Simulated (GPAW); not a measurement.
## STM contrast on 2H-VS2 monolayer

What would a tunnelling microscope show on 2H-VS2 monolayer?

Main program and level: GPAW 26.7.0; GPAW, PAW setups; layer in a repeated cell with vacuum, relaxation of atoms and in-plane cell, in the first sound run; inputs show where later runs differ.

**1. The structure**

The cell holds 3 atoms: 2 S and 1 V. Its edges and angles: a = 3.170 Å, b = 3.170 Å, c = 21.248 Å, α = 90.0°, β = 90.0°, γ = 120.0°. Vacuum lies along c.

**2. Relaxation**

Forces are removed first; all later runs use this geometry.

Contents of run.py:

```python
import json
import numpy as np
from ase import Atoms
from ase.filters import FrechetCellFilter
from ase.optimize import BFGS
from gpaw import GPAW, PW

slab = Atoms(
    ['S', 'V', 'S'],
    positions=[
        [-0.00000, 1.83020, 9.00000],
        [0.00000, 0.00000, 10.62425],
        [-0.00000, 1.83020, 12.24849]],
    cell=[[3.17, 0.0, 0.0], [-1.585, 2.7453, 0.0], [0.0, 0.0, 21.2485]],
    pbc=[True, True, True],
    magmoms=[0.0, 1.0, 0.0])

slab.calc = GPAW(mode=PW(600), xc='PBE', kpts={'size': (12, 12, 1), 'gamma': True},
                 occupations={'name': 'fermi-dirac', 'width': 0.05}, nbands='160%',
                 convergence={'density': 1e-05}, maxiter=200,
                 symmetry={'tolerance': 1e-3}, txt='slab.txt')
result = {}
# The in-plane cell is free; stress needs a cell that repeats along all three vectors
path = []
opt = BFGS(FrechetCellFilter(slab, mask=[1, 1, 0, 0, 0, 1]), maxstep=0.2)
opt.attach(lambda: path.append((slab.get_potential_energy(), slab.positions.tolist(), slab.get_forces().tolist())))
result['relaxed'] = bool(opt.run(fmax=0.02, steps=45))
result['path'] = path
result['cell'] = slab.cell.tolist()
print('in-plane lattice', slab.cell.cellpar().round(4)[[0, 1, 5]])
energy = slab.get_potential_energy()
fermi = slab.calc.get_fermi_level()
v = slab.calc.get_electrostatic_potential().mean((0, 1)) - fermi
n = slab.calc.get_pseudo_density().mean((0, 1))
L = slab.cell[2, 2]
z = np.arange(len(v)) * L / len(v)
low, high = slab.positions[:, 2].min(), slab.positions[:, 2].max()
below, above = np.interp([low - 6.8, high + 6.8], z, v)
slopes = [np.interp(x, z, np.gradient(v, z)) for x in (low - 6.8, high + 6.8)]
eps = np.array([[slab.calc.get_eigenvalues(k, s) for k in range(len(slab.calc.get_ibz_k_points()))]
                for s in range(slab.calc.get_number_of_spins())]) - fermi
top, bottom = eps[eps < 0].max(), eps[eps > 0].min()
dipole = slab.get_dipole_moment()[2]
print(f'energy {energy:.4f} eV, Fermi level {fermi:.4f} eV, dipole {dipole:.5f} e A')
print(f'potential 6.8 A off the faces, from the Fermi level: lower {below:.4f} eV, upper {above:.4f} eV')
print(f'slope of the potential there: lower {slopes[0]:.5f}, upper {slopes[1]:.5f} eV/A')
print(f'nearest levels on the mesh: {top:.4f} and {bottom:.4f} eV')
print('magnetic moment', round(slab.get_magnetic_moment(), 3))
result.update(energy=energy, fermi=fermi, dipole=dipole, below=below, above=above, slopes=slopes, edges=[top, bottom],
              z=z.tolist(), v=v.tolist(), n=n.tolist(), positions=slab.positions.tolist(),
              forces=slab.get_forces(apply_constraint=False).tolist(), moments=slab.get_magnetic_moments().tolist())
json.dump(result, open('result.json', 'w'))
```

The run is started by

```bash
$ OMP_NUM_THREADS=1 OPENBLAS_NUM_THREADS=1 python run.py
```

The log of the run:

```text
Step          Energy          fmax
BFGS:    0      -19.090231        1.748369
BFGS:    1      -19.172158        1.431636
BFGS:    2      -19.308593        0.359915
BFGS:    3      -19.315694        0.217897
BFGS:    4      -19.317428        0.186464
BFGS:    5      -19.323461        0.008119
in-plane lattice [  3.1856   3.1856 120.    ]
energy -19.3204 eV, Fermi level -2.5154 eV, dipole -0.00006 e A
potential 6.8 A off the faces, from the Fermi level: lower 5.9489 eV, upper 5.9492 eV
slope of the potential there: lower -0.00005, upper -0.00008 eV/A
nearest levels on the mesh: -0.0330 and 0.0145 eV
magnetic moment 0.955
```

Elapsed: 4.2 min, on 1 thread of AMD EPYC 9B45 (Zen 5), shared host; peak memory 0.54 GiB.

Numbers from this step:

```yaml
dipole_along_the_normal: -5.88e-5 e·Å
levels_nearest_the_fermi_level_on_the_mesh: -0.03304, 0.01452 eV from the Fermi level
site_moments: -0.03551, 0.8677, -0.03551 μB
sum_of_the_site_moments: 0.7966 μB
```

The electrostatic potential energy of an electron (without an applied field's), less the Fermi level, planar mean by z:

```csv
z (Å),"electrostatic potential energy of an electron (without an applied field's), less the Fermi level, planar mean (eV)"
0.0,5.95
0.5,5.95
1.0,5.95
1.5,5.95
2.0,5.95
2.5,5.95
3.0,5.95
3.5,5.95
4.0,5.95
4.5,5.95
5.0,5.95
5.5,5.95
6.0,5.95
6.5,5.93
7.0,5.88
7.5,5.65
8.0,4.49
8.5,-0.893
9.0,-16.5
9.5,-9.87
10.0,-5.64
10.5,-13.9
11.0,-9.61
11.5,-5.33
12.0,-17.1
12.5,-7.69
13.0,2.76
13.5,5.29
14.0,5.81
14.5,5.92
15.0,5.94
15.5,5.95
16.0,5.95
16.5,5.95
17.0,5.95
17.5,5.95
18.0,5.95
18.5,5.95
19.0,5.95
19.5,5.95
20.0,5.95
20.5,5.95
21.0,5.95
```

Pseudo valence density, planar mean against z:

```csv
z (Å),"pseudo valence density, planar mean (e/Å³)"
6.0,1.6e-4
6.5,7.3e-4
7.0,0.00344
7.5,0.0168
8.0,0.0807
8.5,0.292
9.0,0.391
9.5,0.491
10.0,0.493
10.5,1.54
11.0,0.881
11.5,0.461
12.0,0.430
12.5,0.393
13.0,0.166
13.5,0.0378
14.0,0.00763
14.5,0.00157
15.0,3.3e-4
15.5,7.2e-5
```

Site moment by atom:

```csv
atom,site moment (μB)
S1,-0.036
V2,0.868
S3,-0.036
```

The relaxation lowered the energy of the cell by 0.232 eV (energies extrapolated to zero smearing; the optimiser's log prints free energies). The largest force left on a free atom is 0.0081 eV/Å.

**3. Plane waves, PBE**

The work function is the vacuum plateau of the electrostatic potential less the Fermi level; a dipole layer lets the two faces have plateaus of their own.

This step: GPAW, PAW setups; slab in vacuum (GPAW 26.7.0).

The cell differs from the one that the last finished run ended in (c 21.248 → 20.990 Å).

Contents of run.py:

```python
import json
import numpy as np
from ase import Atoms
from ase.dft.stm import STM
from gpaw import GPAW, PW

slab = Atoms(
    ['S', 'V', 'S'],
    positions=[
        [-0.00000, 1.83924, 9.00000],
        [-0.00000, 0.00000, 10.49481],
        [-0.00000, 1.83924, 11.98960]],
    cell=[[3.18565, -0.0, 0.0], [-1.59282, 2.75885, 0.0], [0.0, 0.0, 20.9896]],
    pbc=[True, True, False],
    magmoms=[0.0, 1.0, 0.0])

slab.calc = GPAW(mode=PW(400), xc='PBE', kpts={'size': (12, 12, 1), 'gamma': True},
                 occupations={'name': 'fermi-dirac', 'width': 0.05}, nbands='160%',
                 convergence={'density': 1e-05}, maxiter=200,
                 poissonsolver={'dipolelayer': 'xy'},
                 symmetry={'tolerance': 1e-3}, txt='slab.txt')
result = {}
energy = slab.get_potential_energy()
fermi = slab.calc.get_fermi_level()
v = slab.calc.get_electrostatic_potential().mean((0, 1)) - fermi
n = slab.calc.get_pseudo_density().mean((0, 1))
L = slab.cell[2, 2]
z = np.arange(len(v)) * L / len(v)
low, high = slab.positions[:, 2].min(), slab.positions[:, 2].max()
below, above = np.interp([low - 6.8, high + 6.8], z, v)
slopes = [np.interp(x, z, np.gradient(v, z)) for x in (low - 6.8, high + 6.8)]
eps = np.array([[slab.calc.get_eigenvalues(k, s) for k in range(len(slab.calc.get_ibz_k_points()))]
                for s in range(slab.calc.get_number_of_spins())]) - fermi
top, bottom = eps[eps < 0].max(), eps[eps > 0].min()
dipole = slab.get_dipole_moment()[2]
print(f'energy {energy:.4f} eV, Fermi level {fermi:.4f} eV, dipole {dipole:.5f} e A')
print(f'potential 6.8 A off the faces, from the Fermi level: lower {below:.4f} eV, upper {above:.4f} eV')
print(f'slope of the potential there: lower {slopes[0]:.5f}, upper {slopes[1]:.5f} eV/A')
print(f'nearest levels on the mesh: {top:.4f} and {bottom:.4f} eV')
print('magnetic moment', round(slab.get_magnetic_moment(), 3))
result.update(energy=energy, fermi=fermi, dipole=dipole, below=below, above=above, slopes=slopes, edges=[top, bottom],
              z=z.tolist(), v=v.tolist(), n=n.tolist(), positions=slab.positions.tolist(),
              forces=slab.get_forces(apply_constraint=False).tolist(), moments=slab.get_magnetic_moments().tolist())

# Images need the states of the whole zone, up to time reversal
slab.calc = slab.calc.fixed_density(symmetry={'point_group': False}, txt='states.txt', nbands='220%',
                                    convergence={'bands': 'CBM+0.8'})
stm = STM(slab)
result['stm'] = []
for bias in [-0.5, 0.5]:
    height = high + 3.0
    current = stm.get_averaged_current(bias, height)
    x, y, h = stm.scan(bias, current)
    i, f = divmod(height / L * stm.ldos.shape[2], 1)
    I = abs((1 - f) * stm.ldos[:, :, int(i)] + f * stm.ldos[:, :, int(i) + 1])
    print(f'bias {bias} V: mean current at 3.0 A {current:.4e}, corrugation {np.ptp(h):.4f} A')
    result['stm'].append(dict(bias=bias, current=current, h=(h - high).tolist(), I=I.tolist()))
json.dump(result, open('result.json', 'w'))
```

The log of the run:

```text
energy -19.2808 eV, Fermi level -2.4738 eV, dipole 0.00008 e A
potential 6.8 A off the faces, from the Fermi level: lower 5.9510 eV, upper 5.9500 eV
slope of the potential there: lower 0.00001, upper -0.00001 eV/A
nearest levels on the mesh: -0.0315 and 0.0161 eV
magnetic moment 0.954
bias -0.5 V: mean current at 3.0 A 1.3631e-05, corrugation 0.2402 A
bias 0.5 V: mean current at 3.0 A 6.1395e-06, corrugation 0.5498 A
```

The job ended after 80 s (1 thread; peak memory 0.55 GiB).

Numbers from this step:

```yaml
dipole_along_the_normal: 7.51e-5 e·Å
levels_nearest_the_fermi_level_on_the_mesh: -0.03151, 0.01609 eV from the Fermi level
upper_work_function: 5.950 eV
lower_work_function: 5.951 eV
site_moments: -0.03536, 0.8659, -0.03536 μB
corrugation_minus_0p5: 0.2402 Å
corrugation_0p5: 0.5498 Å
sum_of_the_site_moments: 0.7952 μB
```

Table of electrostatic potential energy of an electron (without an applied field's), less the Fermi level, planar mean by z:

```
z (Å)  electrostatic potential energy of an electron (without an applied field's), less the Fermi level, planar mean (eV)
    0                                                                                                                5.95
    1                                                                                                                5.95
    2                                                                                                                5.95
    3                                                                                                                5.95
    4                                                                                                                5.95
    5                                                                                                                5.95
    6                                                                                                                5.95
    7                                                                                                                5.86
    8                                                                                                                3.73
    9                                                                                                               -18.4
   10                                                                                                               -7.42
   11                                                                                                               -7.24
   12                                                                                                               -18.4
   13                                                                                                                3.80
   14                                                                                                                5.86
   15                                                                                                                5.95
   16                                                                                                                5.95
   17                                                                                                                5.95
   18                                                                                                                5.95
   19                                                                                                                5.95
   20                                                                                                                5.95
```

Table of pseudo valence density, planar mean by z:

z (Å), pseudo valence density, planar mean (e/Å³) and a bar from the least value:
```
     0.00       0.00 
     0.64       0.00 
     1.07       0.00 
     1.71       0.00 
     2.14       0.00 
     2.78       0.00 
     3.43       0.00 
     3.86       0.00 
     4.50       0.00 
     5.14       0.00 
     5.57       0.00 
     6.21       0.00 
     6.64       0.00 
     7.28       0.01 
     7.92       0.09 ##
     8.35       0.28 ######
     9.00       0.39 #########
     9.64       0.45 ##########
    10.07       0.74 #################
    10.71       1.33 ##############################
    11.14       0.47 ###########
    11.78       0.47 ###########
    12.42       0.39 #########
    12.85       0.17 ####
    13.49       0.02 #
    14.14       0.00 
    14.56       0.00 
    15.21       0.00 
    15.64       0.00 
    16.28       0.00 
    16.92       0.00 
    17.35       0.00 
    17.99       0.00 
    18.63       0.00 
    19.06       0.00 
    19.70       0.00 
    20.13       0.00 
    20.78       0.00
```

Tip height over the top atom over a1 and a2. Sample bias -0.5 V, constant current at the mean current 3.0 Å over the top atom.

Values in Å, 15 rows by 15 columns:
```
2.90 2.91 2.94 2.98 3.00 3.04 3.06 3.07 3.06 3.04 3.00 2.98 2.94 2.91 2.90
2.92 2.94 2.98 3.01 3.05 3.08 3.10 3.10 3.08 3.05 3.01 2.98 2.94 2.92 2.91
2.94 2.98 3.01 3.06 3.09 3.11 3.12 3.11 3.09 3.06 3.01 2.98 2.94 2.93 2.93
2.97 3.00 3.05 3.09 3.12 3.13 3.13 3.12 3.09 3.05 3.00 2.97 2.95 2.94 2.95
2.99 3.04 3.08 3.11 3.13 3.13 3.13 3.11 3.08 3.04 2.99 2.97 2.96 2.96 2.97
3.02 3.06 3.10 3.12 3.13 3.13 3.12 3.10 3.06 3.02 2.99 2.97 2.96 2.97 2.99
3.04 3.07 3.10 3.11 3.12 3.11 3.10 3.07 3.04 3.00 2.98 2.97 2.97 2.98 3.00
3.04 3.06 3.08 3.09 3.09 3.08 3.06 3.04 3.01 2.99 2.98 2.97 2.98 2.99 3.01
3.02 3.04 3.05 3.06 3.05 3.04 3.02 3.00 2.99 2.98 2.97 2.97 2.98 2.99 3.00
2.99 3.00 3.01 3.01 3.00 2.99 2.99 2.98 2.98 2.97 2.96 2.97 2.98 2.98 2.99
2.97 2.98 2.98 2.98 2.97 2.97 2.97 2.97 2.97 2.97 2.97 2.97 2.97 2.97 2.97
2.94 2.94 2.94 2.94 2.95 2.96 2.96 2.97 2.98 2.98 2.98 2.97 2.96 2.96 2.95
2.92 2.91 2.92 2.93 2.94 2.96 2.97 2.98 2.99 2.99 2.98 2.97 2.96 2.94 2.93
2.90 2.90 2.91 2.93 2.95 2.97 2.99 3.00 3.01 3.00 2.99 2.97 2.95 2.93 2.91
2.89 2.90 2.92 2.94 2.97 2.99 3.02 3.04 3.04 3.02 2.99 2.97 2.94 2.92 2.90
```
Columns: a1 from 0 to 0.933; rows upwards: a2 from 0 to 0.933.

Local density of states summed over the bias window over a1 and a2. Sample bias -0.5 V, constant height 3.0 Å over the top atom.

Ten even steps from '0' (1.06 × 1e-5 arbitrary) to '9' (1.90 × 1e-5 arbitrary):
```
001234565432100
012456776542100
124578887542100
235789987532111
346899986432112
457899875432123
467888764322223
456776543322233
445554433222233
334433322222223
222222222222222
111111122222111
000011223322110
000012333332100
000123444432100
```
Columns: a1 from 0 to 0.933; rows upwards: a2 from 0 to 0.933.

Tip height over the top atom over a1 and a2. Sample bias 0.5 V, constant current at the mean current 3.0 Å over the top atom.

Values in Å, 15 rows by 15 columns:
```
2.67 2.74 2.84 2.93 3.00 3.06 3.09 3.10 3.09 3.06 3.00 2.93 2.84 2.74 2.67
2.75 2.84 2.93 3.00 3.07 3.11 3.13 3.13 3.11 3.07 3.00 2.93 2.84 2.75 2.72
2.86 2.93 3.00 3.08 3.12 3.15 3.16 3.15 3.12 3.08 3.00 2.93 2.86 2.80 2.80
2.94 3.00 3.07 3.12 3.16 3.17 3.17 3.16 3.12 3.07 3.00 2.94 2.89 2.87 2.89
3.00 3.06 3.11 3.15 3.17 3.18 3.17 3.15 3.11 3.06 3.00 2.96 2.93 2.93 2.96
3.05 3.09 3.13 3.16 3.17 3.17 3.16 3.13 3.09 3.05 3.00 2.97 2.96 2.97 3.00
3.07 3.10 3.13 3.15 3.16 3.15 3.13 3.10 3.07 3.04 3.00 2.98 2.98 3.00 3.04
3.07 3.09 3.11 3.12 3.12 3.11 3.09 3.07 3.05 3.02 3.00 2.99 3.00 3.02 3.05
3.05 3.06 3.07 3.08 3.07 3.06 3.05 3.04 3.02 3.00 2.99 2.99 3.00 3.02 3.04
3.00 3.00 3.00 3.00 3.00 3.00 3.00 3.00 3.00 2.99 2.99 2.99 3.00 3.00 3.00
2.94 2.93 2.93 2.93 2.94 2.96 2.97 2.98 2.99 2.99 2.99 2.99 2.98 2.97 2.96
2.86 2.84 2.84 2.86 2.89 2.93 2.96 2.98 3.00 3.00 3.00 2.98 2.96 2.93 2.89
2.75 2.74 2.75 2.80 2.87 2.93 2.97 3.00 3.02 3.02 3.00 2.97 2.93 2.87 2.80
2.67 2.67 2.72 2.80 2.89 2.96 3.00 3.04 3.05 3.04 3.00 2.96 2.89 2.80 2.72
2.63 2.67 2.75 2.86 2.94 3.00 3.05 3.07 3.07 3.05 3.00 2.94 2.86 2.75 2.67
```
Columns: a1 from 0 to 0.933; rows upwards: a2 from 0 to 0.933.

Local density of states summed over the bias window over a1 and a2. Sample bias 0.5 V, constant height 3.0 Å over the top atom.

Ten even steps from '0' (0.25 × 1e-5 arbitrary) to '9' (1.05 × 1e-5 arbitrary):
```
001245666542100
012457777542100
124678887642111
345789987543222
457899987543223
567899876543334
567888765544445
567777655444445
555655554444445
444444444444444
322233344444433
111122344444322
000122344443221
000123455543210
000134555543100
```
Columns: a1 from 0 to 0.933; rows upwards: a2 from 0 to 0.933.

The potential is flat to 9.0e-6 eV/Å where it is read, so the vacuum is wide enough.

**4. Results**

| Property | Result |
| --- | --- |
| work function, both faces | 5.95 eV |
| dipole along the normal | 7.5e-5 e Å, near the numerical noise |
| corrugation at -0.5 V | 0.240 Å |
| corrugation at 0.5 V | 0.550 Å |

**Reading.** The corrugation at constant current is largest at 0.5 V, where the tip height varies by 0.55 Å over the cell. Negative sample bias images filled states, positive bias empty ones. The images are of Tersoff-Hamann type: an s-wave tip, no tip-sample forces, heights closer than in a microscope. One magnetic start was tried; another order may lie lower. The layer's cell and atoms come from the relaxation; spin-orbit coupling and temperature are left out.

[Logs are printed without paths, hosts, clocks, repeated set-up lines and the standing remarks that a program may print on its own settings, such as how far it seeks lower states.]

[Hosts, paths, dates, database ids (printed as entryN), source tags and the programs' standing remarks are cut or masked in the printed files.]
